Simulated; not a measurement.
**GaS/GaS/GaS (GaSe type multilayer): the gap up the ladder of methods**

Wanted: a ladder of band gaps for GaS/GaS/GaS (GaSe type multilayer), from density functionals to G0W0.

Calculated with an electronic-structure code; density functionals, hybrids and G0W0, plane waves, PAW.

## (1) The starting structure

The cell holds 12 atoms: 6 Ga and 6 S. Its edges and angles: a = 3.593 Å, b = 3.593 Å, c = 63.400 Å, α = 90.0°, β = 90.0°, γ = 120.0°. Regions: layer 1 (GaS), 4 atoms (2 Ga and 2 S); layer 2 (GaS), 4 atoms (2 Ga and 2 S); layer 3 (GaS), 4 atoms (2 Ga and 2 S). Vacuum lies along c.

The structure was relaxed with PBE-D3(BJ). The runs that relaxed it are not among those shown. The Coulomb interaction is cut off across the vacuum.

The logs state that the PAW files were generated under PBE.

## (2) PBE on the 6×6×1 mesh

Levels along a band path and on the mesh show where this functional puts the band edges.

This step: DFT, PBE, plane waves, PAW; PAW set soft_1.

Input file input.yaml:

```yaml
crystal:
  lattice:
    - [3.5928531271, 0.0, 0.0]
    - [-1.7964265635, 3.1115020801, 0.0]
    - [0.0, 0.0, 63.4]
  atoms:
    - { symbol: Ga, position: [0.3333333333, 0.6666666667, 0.3974337625] }
    - { symbol: Ga, position: [0.3333333333, 0.6666666667, 0.3587999291] }
    - { symbol: S, position: [0.6666666667, 0.3333333333, 0.4145756687] }
    - { symbol: S, position: [0.6666666667, 0.3333333333, 0.3415912293] }
    - { symbol: Ga, position: [0.6666666667, 0.3333333333, 0.5193081373] }
    - { symbol: Ga, position: [0.6666666667, 0.3333333333, 0.4806918627] }
    - { symbol: S, position: [0.3333333333, 0.6666666667, 0.5364400293] }
    - { symbol: S, position: [0.3333333333, 0.6666666667, 0.4635599707] }
    - { symbol: Ga, position: [0.3333333333, 0.6666666667, 0.6412000709] }
    - { symbol: Ga, position: [0.3333333333, 0.6666666667, 0.6025662375] }
    - { symbol: S, position: [0.6666666667, 0.3333333333, 0.6584087707] }
    - { symbol: S, position: [0.6666666667, 0.3333333333, 0.5854243313] }
  periodic: [true, true, false]
kpoints:
  mp_grid: { grid: [6, 6, 1] }
  band_path:
    path:
      - [0, 0, 0]
      - [0.5, 0, 0]
      - [0.3333333333333, 0.3333333333333, 0]
      - [0, 0, 0]
    npoints: 10
hamiltonian:
  xc: pbe
  pseudopotentials: { kind: paw, paw: { folder: soft_1 } }
scf:
  occupations: { method: fermi_dirac, width: 0.02 }
  n_extra_bands: 8
output:
  eigenvalues: true
  write_density: true
  write_potential: true
  elf: true
  volumetric_format: npy
```

The run is started by

```console
> dft run input.yaml --threads 3 --pin off --max-ram 92160MiB --backend cuda --events-out ev --progress --plain --runs-dir out --devices 1 --max-vram 13GiB
```

Numbers of over 12 decimals in the logs are rounded to 6 here.

Output:

```text
scf.n_extra_bands = 8 over 57 filled bands (N_el = 114.0): the run solves 65 bands
GPUs: using 1 of 1 available (devices: 1).
Engine: dft, x86_64-unknown-linux-gnu
Pseudopotentials: kind: paw
Pseudopotential: Ga, paw, valence charge 13, recommended cutoff 420 eV (normal), soft_1/Ga.paw
Pseudopotential: S, paw, valence charge 6, recommended cutoff 420 eV (normal), soft_1/S.paw
Functional definition: PBE
  parameter kappa = 0.804
  parameter beta = 0.066725
  exchange = pbe_x(kappa = kappa, mu = beta*pi^2/3)
  correlation = pbe_c(beta = beta)
device memory: the entry about to start is reckoned to put 6.8 GiB on a device that reports 43.5 GiB free (of which the cap on the GPU budget leaves the run 13.0 GiB)
GPU FFT provider: cuFFT
GPU libraries: cuBLAS 13.8.2, cuFFT 12.4.0, cuSOLVER 12.3.4
Crystal: 12 atoms, lattice volume = 708.759 Å³
Basis set: ecut = 420 eV, 13639 PW (Γ)
Bands: 65, of which v1, the nominal top of the filled ones, is band 57 counted from 1 (56 counted from 0)
Symmetry: 12 space group operations
Space group: P-6m2 (ITA 187), of the structure as read, at distance tolerance 8.9e-5 Å
k-points: 7 of 36 (time reversal used)
Non-local potential: Ga, projectors of the file, l = 0: 2, l = 1: 2, l = 2: 3, l = 3: 1
Non-local potential: S, projectors of the file, l = 0: 2, l = 1: 2, l = 2: 1
PAW form: soft (Blöchl's): semilocal exchange-correlation on the pseudo side does not see the compensation charge
PAW one-centre angular grid: Ga, 590 points (default); XC on 64 Gauss nodes
PAW one-centre angular grid: S, 110 points (default); XC on 64 Gauss nodes
Initial density: superposition of atomic densities (neutral atoms: chi_scale 0, normalization atom)
Initial wavefunctions: pseudopotential atomic-orbital guess
GPU buffer pool allocated for 270000 grid points (all kernels)
GPU transforms: local potential and band sums: pruned to the plane-wave sphere, on 25×25×432
Functional: x = pbe(κ = 0.804, μ = 0.219515), c = pbe(β = 0.066725)
SCF iter   1: F=—  HF=-28119.574776 eV  |F-HF|=—  |Δ(HF+E_count)|=         —  Δρ=2.65e-2  dr2=5.63e0  ethr=3.10e-3  ⟨swp⟩=13.0  Hψ=2773  notcnv=0
preconditioner: auto → Resta (q_TF=auto, 2.012 Å⁻¹)  ε∞=2.3  [insulator: Δε(μ)=2.165 eV  Ē_g=13.167 eV  σ=0.020 eV  W_gap=1.00  n_scr=40 (ndim 8)  ℏωp=14.9 eV  f_vac=0.627  D(μ)=0.00/eV (n_scr^D=0)  ε∞_Penn≈2.3  vacuum switching on, ρ_ref=1.3e-2 e/Å³]
SCF iter   2: F=—  HF=-28118.347711 eV  |F-HF|=—  |Δ(HF+E_count)|=    1.23e0  Δρ=1.40e-2  dr2=1.01e0  ethr=3.10e-3  ⟨swp⟩=4.7  Hψ=1155  notcnv=0  defer=14
SCF iter   3: F=—  HF=-28118.279006 eV  |F-HF|=—  |Δ(HF+E_count)|=   6.87e-2  Δρ=5.98e-3  dr2=2.02e-1  ethr=8.88e-4  ⟨swp⟩=4.4  Hψ=1123  notcnv=0  defer=14
SCF iter   4: F=—  HF=-28118.275096 eV  |F-HF|=—  |Δ(HF+E_count)|=   3.91e-3  Δρ=1.58e-3  dr2=1.24e-2  ethr=1.77e-4  ⟨swp⟩=3.4  Hψ=1103  notcnv=0  defer=14
SCF iter   5: F=—  HF=-28118.275376 eV  |F-HF|=—  |Δ(HF+E_count)|=   2.80e-4  Δρ=4.31e-4  dr2=2.66e-3  ethr=1.09e-5  ⟨swp⟩=2.6  Hψ=1033  notcnv=0  defer=14
SCF iter   6: F=—  HF=-28118.274599 eV  |F-HF|=—  |Δ(HF+E_count)|=   7.76e-4  Δρ=1.95e-4  dr2=8.06e-4  ethr=2.34e-6  ⟨swp⟩=2.9  Hψ=1022  notcnv=0  defer=14
SCF iter   7: F=—  HF=-28118.274802 eV  |F-HF|=—  |Δ(HF+E_count)|=   2.02e-4  Δρ=9.71e-5  dr2=1.75e-4  ethr=7.07e-7  ⟨swp⟩=2.6  Hψ=762  notcnv=0  defer=14
SCF iter   8: F=—  HF=-28118.274667 eV  |F-HF|=—  |Δ(HF+E_count)|=   1.34e-4  Δρ=3.63e-5  dr2=2.20e-5  ethr=1.54e-7  ⟨swp⟩=3.0  Hψ=936  notcnv=0  defer=14
SCF iter   9: F=—  HF=-28118.275029 eV  |F-HF|=—  |Δ(HF+E_count)|=   3.62e-4  Δρ=9.80e-6  dr2=8.14e-7  ethr=1.93e-8  ⟨swp⟩=2.1  Hψ=845  notcnv=0  defer=14
SCF iter  10: F=—  HF=-28118.275029 eV  |F-HF|=—  |Δ(HF+E_count)|=   3.52e-7  Δρ=3.06e-6  dr2=1.18e-7  ethr=7.14e-10  ⟨swp⟩=3.0  Hψ=1248  notcnv=0  defer=14
SCF iter  11: F=-28118.275029 eV  HF=-28118.275029 eV  |F-HF|=6.49e-9  |Δ(HF+E_count)|=   9.41e-9  Δρ=8.32e-7  dr2=4.87e-9  ethr=8.77e-11  ⟨swp⟩=17.0  Hψ=1749  notcnv=0
SCF 1 converged in 11 iterations: F = -28118.275029 eV  dr2 = 4.87e-9
[...]
device memory: the entry about to start is reckoned to put 4.9 GiB on a device that reports 39.9 GiB free (of which the cap on the GPU budget leaves the run 13.0 GiB)
NSCF: frozen V_eff on 31 k-points
WARN: The output density's exchange-correlation potential varies sharply where the density is thin. Do not read a vacuum level from v_tot or v_xc, or from such a field of the output density. On a cell that repeats whose density bears no net charge and no dipole along the vacuum's axis use v_es (v_loc + v_h of the components); under efield.dipole_correction with no amplitude use v_es + v_field, which holds any externa [...]
SCF converged after 11 iterations
Free energy (F): -28118.275029 eV
Harris-Foulkes:  -28118.275029 eV  (|F-HF|=6.49e-9)
Internal energy: -28118.275029 eV  (E = F + TS)
E sigma→0 (E₀):  -28118.275029 eV
Fermi energy:    -4.876626 eV
--- Per-component energies (eV) ---
  E_band       = -1829.432784
  E_kinetic    = 1302.118025
  E_local      = -885375.560851  (includes V_loc(G=0)·N_el)
  E_nonlocal   = -350.216639
  E_hartree    = 442962.070016
  E_xc         = -911.593709
  E_vxc        = -829.525131  (∫ρ·V_xc dr)
  E_paw        = -15600.582737  (= ΣΔE_a)
  E_vpaw       = -2500.404941  (= ΣTr[D̂ρ^β])
  E_aug_tail   = -0.001278  (compensation charges beyond the density's cutoff)
  E_ewald      = 429855.492142
  E_smearing   = -0.000000  (= −TS)
  E_closure    = -0.000000  (closes the sum)
  Σ components = -28118.275029   (vs F -28118.275029, Δ=0.00e0)
--- Band table (eV; the first three rows and the last of 7) ---
  k-point 0: bands = [... 53 lower, -6.9839, -6.8042, -6.3228, -5.8045, -3.8298, -3.5711, -3.3241, -2.7075, ... 4 higher]
  k-point 1: bands = [... 53 lower, -7.3231, -6.5076, -6.2005, -5.9016, -2.7924, -2.7144, -2.6177, -2.4573, ... 4 higher]
  k-point 2: bands = [... 53 lower, -7.8913, -6.7537, -6.7048, -6.6814, -3.6880, -3.5070, -3.3084, -3.2009, ... 4 higher]
  k-point 6: bands = [... 53 lower, -7.8557, -7.5839, -7.4987, -7.4730, -3.7306, -3.5465, -3.3597, -2.4108, ... 4 higher]
```

Elapsed: 10 s, on 1 × NVIDIA H100 80GB HBM3 (shared by 6 runs) with 3 threads of AMD EPYC 7R13 (Zen 3), shared host; peak memory 1.2 GiB; 14 s of CPU time.

In the SCF lines HF is the Harris–Foulkes energy and dr2 the Hartree energy of the density residual, in eV; the loop may stop once dr2 is under the threshold and the program's other checks hold. Hψ counts applications of the Hamiltonian.

Numbers from this step:

| Quantity | Value |
| --- | --- |
| filled bands | 57 |
| gap | 1.869 eV |
| valence top at | k = (0.033, 0.033, 0.000) |
| conduction bottom at | M |
| least direct gap | 1.975 eV |
| cell height | 63.4 Å |
| thickness between outer atoms | 20.09 Å |
| ionisation potential (top face) | 5.796 eV |
| electron affinity (top face) | 3.928 eV |

Over mesh and path the gap is 1.869 eV, from k = (0.033, 0.033, 0.000) to k = (0.500, 0.000, 0.000). The least direct gap found is 1.975 eV, at k = Γ. On the 6×6×1 mesh alone the same run gives 1.877 eV, so that mesh misses an edge of PBE: 1.877 − 1.869 = +0.008 eV. The program's warnings for this run: xc potential rough in thin density.

## (3) PBE+SOC on the 6×6×1 mesh

This run has two-component orbitals with spin-orbit coupling.

This step: DFT, PBE with spin-orbit coupling, plane waves, PAW; PAW set soft_1.

Edit input.yaml of step 2 so:

```diff
@@ -23,18 +23,17 @@
     path:
-      - [0, 0, 0]
-      - [0.5, 0, 0]
-      - [0.3333333333333, 0.3333333333333, 0]
-      - [0, 0, 0]
-    npoints: 10
+      - [0.0, 0.0, 0.0]
+      - [0.5, 0.0, 0.0]
+      - [0.3333333333, 0.3333333333, 0.0]
+      - [0.0333333333, 0.0333333333, 0.0]
+    npoints: 1
 hamiltonian:
   xc: pbe
-  pseudopotentials: { kind: paw, paw: { folder: soft_1 } }
+  pseudopotentials: { kind: paw_fr, paw: { folder: soft_1 } }
 scf:
-  occupations: { method: fermi_dirac, width: 0.02 }
-  n_extra_bands: 8
+  occupations: { method: fixed }
+  n_extra_bands: 16
+magnetization:
+  noncollinear: true
+  spin_orbit: true
 output:
   eigenvalues: true
-  write_density: true
-  write_potential: true
-  elf: true
-  volumetric_format: npy
```

Output:

```text
[...]
GPUs: using 1 of 1 available (devices: 1).
[...]
non-collinear run that drives no moment, with spin-orbit: no starting moment large enough to seed its density (crystal.atoms[].spin), no starting occupations that ask for one, no magnetisation constraint and no magnetic field, so the semilocal B_xc is pinned to zero
[...]
GPU FFT provider: cuFFT
GPU libraries: cuBLAS 13.8.2, cuFFT 12.4.0, cuSOLVER 12.3.4
Crystal: 12 atoms, lattice volume = 708.759 Å³
Basis set: ecut = 420 eV, 13639 PW (Γ)
Bands: 130, of which v1, the nominal top of the filled ones, is band 114 counted from 1 (113 counted from 0)
Symmetry: 12 space group operations + 12 with time reversal
[...]
k-points: 7 of 36 (time reversal used)
Projection manifold: j_resolved (fully-relativistic pseudo-atomic orbitals)
[...]
GPU buffer pool allocated for 270000 grid points (all kernels)
[...]
site 7: m = (+0.0000, +0.0000, +0.0000) μB, |m| = 0.0000 μB  (R = 0.97 Å)
  site 8: m = (+0.0000, +0.0000, +0.0000) μB, |m| = 0.0000 μB  (R = 0.97 Å)
  site 9: m = (+0.0000, +0.0000, +0.0000) μB, |m| = 0.0000 μB  (R = 0.97 Å)
  site 10: m = (+0.0000, +0.0000, +0.0000) μB, |m| = 0.0000 μB  (R = 0.97 Å)
  site 11: m = (+0.0000, +0.0000, +0.0000) μB, |m| = 0.0000 μB  (R = 0.97 Å)
Free energy (F): -28118.788233 eV
[...]
Internal energy: -28118.788233 eV  (E = F + TS)
E sigma→0 (E₀):  -28118.788233 eV
Fermi energy:    -5.802400 eV
[...]
--- Band table (eV; the first three rows and the last of 7) ---
  k-point 0: bands = [... 110 lower, -6.3197, -6.3197, -5.8024, -5.8024, -3.8293, -3.8293, -3.5706, -3.5706, ... 12 higher]
  k-point 1: bands = [... 110 lower, -6.1994, -6.1994, -5.9007, -5.9007, -2.7919, -2.7919, -2.7141, -2.7141, ... 12 higher]
  k-point 2: bands = [... 110 lower, -6.7040, -6.7040, -6.6807, -6.6807, -3.6879, -3.6879, -3.5069, -3.5069, ... 12 higher]
  k-point 6: bands = [... 110 lower, -7.5086, -7.4891, -7.4831, -7.4631, -3.7311, -3.7295, -3.5559, -3.5358, ... 12 higher]
[key lines of the parts left out:]
SCF converged after 11 iterations
Magnetization: |M| = 0.0000 μB,  M = (+0.0000, +0.0000, +0.0000) μB
```

Wall time 8.4 s (1 × NVIDIA H100 80GB HBM3 (shared by 6 runs) with 3 threads); peak memory 1.3 GiB; 12 s of CPU time.

This step gave:

* gap: 1.867 eV
* valence top at: k = (0.033, 0.033, 0.000)
* conduction bottom at: M
* least direct gap: 1.973 eV
* cell height: 63.4 Å
* thickness between outer atoms: 20.09 Å
* ionisation potential (top face): 5.794 eV
* electron affinity (top face): 3.927 eV

Over mesh and listed points the gap is 1.867 eV, from k = (0.033, 0.033, 0.000) to k = (0.500, 0.000, 0.000). The least direct gap found is 1.973 eV, at k = Γ. On the 6×6×1 mesh alone the same run gives 1.875 eV, so that mesh misses an edge of PBE+SOC: 1.875 − 1.867 = +0.008 eV. PBE+SOC against PBE: 1.867 − 1.869 = −0.002 eV, with the same mesh, set of files (read in its fully relativistic form for the spin-orbit run) and cutoff, and both edges at the same k points. The spin-orbit run sees mesh and listed points alone, so its gap is an upper bound: the coupling can move an edge off these points, the more so as this crystal has no centre of inversion, and the change over the zone, its sign included where it is small, is not known.

## (4) HSE06 on the 6×6×1 mesh

HSE06 mixes in a quarter of exact exchange at short range.

This step: DFT, HSE06, plane waves, PAW; PAW set soft_1.

Edit input.yaml of step 3 so:

```diff
@@ -29,11 +29,12 @@
 hamiltonian:
-  xc: pbe
-  pseudopotentials: { kind: paw_fr, paw: { folder: soft_1 } }
+  xc: hse06
+  pseudopotentials: { kind: paw, paw: { folder: soft_1 } }
 scf:
   occupations: { method: fixed }
-  n_extra_bands: 16
-magnetization:
-  noncollinear: true
-  spin_orbit: true
+  n_extra_bands: 8
 output:
   eigenvalues: true
+  write_density: true
+  write_potential: true
+  elf: true
+  volumetric_format: npy
```

Output:

```text
[...]
GPUs: using 1 of 1 available (devices: 1).
[...]
davidson cushion auto → on  (no smearing: the cushion is to keep the highest requested band from converging to the state above it; pin scf.eigensolver.cushion to override)
[...]
GPU FFT provider: cuFFT
GPU libraries: cuBLAS 13.8.2, cuFFT 12.4.0, cuSOLVER 12.3.4
Crystal: 12 atoms, lattice volume = 708.759 Å³
Basis set: ecut = 420 eV, 13639 PW (Γ)
[...]
k-point 0: bands = [... 53 lower, -7.6736, -7.4219, -6.9040, -6.3625, -3.4032, -3.1537, -2.8946, -2.2899, ... 4 higher]
  k-point 1: bands = [... 53 lower, -8.0415, -7.1293, -6.8035, -6.4852, -2.3158, -2.2450, -2.1459, -2.0957, ... 4 higher]
  k-point 2: bands = [... 53 lower, -8.6629, -7.3785, -7.3347, -7.3139, -3.4865, -3.2956, -3.0849, -2.7797, ... 4 higher]
  k-point 6: bands = [... 53 lower, -8.6857, -8.2541, -8.1873, -8.1612, -3.6151, -3.4248, -3.2304, -1.9249, ... 4 higher]
  the weakly bound empty levels are not read free of the cell's end (exact_exchange)
[key lines of the parts left out:]
Free energy (F): -28124.814707 eV
Fermi energy:    -6.362497 eV
```

The job ended after 91 s (1 × NVIDIA H100 80GB HBM3 (shared by 6 runs) with 3 threads; peak memory 2.5 GiB; 2.7 min of CPU time).

This step gave:

```
gap                             : 2.577 eV
valence top at                  : k = (0.033, 0.033, 0.000)
conduction bottom at            : M
least direct gap                : 2.959 eV
ionisation potential (top face) : 6.361 eV
electron affinity (top face)    : 3.784 eV
exact-exchange fraction         : 0.25
```

Over mesh and listed points the gap is 2.577 eV, from k = (0.033, 0.033, 0.000) to k = (0.500, 0.000, 0.000). The least direct gap found is 2.959 eV, at k = Γ. HSE06 against PBE: 2.577 − 1.869 = +0.708 eV, with the same mesh, files and cutoff, and both edges at the same k points. The program's warnings for this run: xc potential rough in thin density.

(Part 1 of 2 ends here.)

[Paths, hosts, dates, memory and timing lines, banners, echoed tables and standing remarks are left out of the program output.]

[Logs are printed without paths, hosts, clocks, repeated set-up lines and the standing remarks that a program may print on its own settings, such as how far it seeks lower states.]

[Runs of the session that timed out or met a known fault of the program may be left out.]

[Cells called generated may have been cut or substituted from an entry of the Crystallography Open Database or the Materials Project.]

[Hosts, paths, dates, database ids (printed as entryN), source tags and the programs' standing remarks are cut or masked in the printed files.]
